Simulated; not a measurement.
Computed results, one entry a study.

```cif
data_ges
_symmetry_space_group_name_H-M 'P 1'
_symmetry_Int_Tables_number 1
_cell_length_a 4.2950
_cell_length_b 3.6931
_cell_length_c 45.8678
_cell_angle_alpha 90.000
_cell_angle_beta 90.000
_cell_angle_gamma 90.000
_cell_volume 727.56
loop_
_atom_site_label
_atom_site_type_symbol
_atom_site_fract_x
_atom_site_fract_y
_atom_site_fract_z
_atom_site_occupancy
Ge1 Ge 0.05841 0.00000 0.41314 1
S2 S 0.43830 0.50000 0.41814 1
S3 S 0.94094 0.00000 0.46462 1
Ge4 Ge 0.56236 0.50000 0.46993 1
Ge5 Ge 0.06236 0.50000 0.53007 1
S6 S 0.44094 0.00000 0.53538 1
S7 S 0.93830 0.50000 0.58186 1
Ge8 Ge 0.55841 0.00000 0.58686 1
_calc_subject 'The puckered GeS bilayer (AB) between two gates'
_calc_method 'plane-wave DFT, PBE-D3(BJ), built-in PAW (and 1 further level or step)'
_calc_program 'unnamed code'
_calc_settings_of_one_run 'cutoff 420 eV, 16×20×1 k-mesh, Fermi-Dirac occupations, smearing width 0.02585 eV, 2 layers, stack puckered GeS bilayer (AB), gates two, opposite, displacement field 0, PAW set soft 2, distance from the layer to a gate 5 Å'
_calc_cost '9 runs, 8.8 min in all on 4 threads of AMD EPYC 9R45, shared host (the runs of this entry)'
_calc_notes 'The program’s warnings: dispersion switch in reach. Spin-orbit coupling is left out.'
_calc_gap_with_uncharged_gates '1.45 eV'
_calc_electrostatic_distance_between_the_gates '8.27 Å'
_calc_geometric_distance_between_the_gates '18.0 Å'
_calc_gap_at_3p62_v_nm '1.40 eV'
```

[Logs are printed without paths, hosts, clocks, repeated set-up lines and the standing remarks that a program may print on its own settings, such as how far it seeks lower states.]

[Hosts, paths, dates, database ids (printed as entryN), source tags and the programs' standing remarks are cut or masked in the printed files.]

[Maps of the electrostatic potential energy from the program leave out the sawtooth potential of an applied field or a dipole correction, so their vacuum need not be flat; planar profiles and work functions include it.]
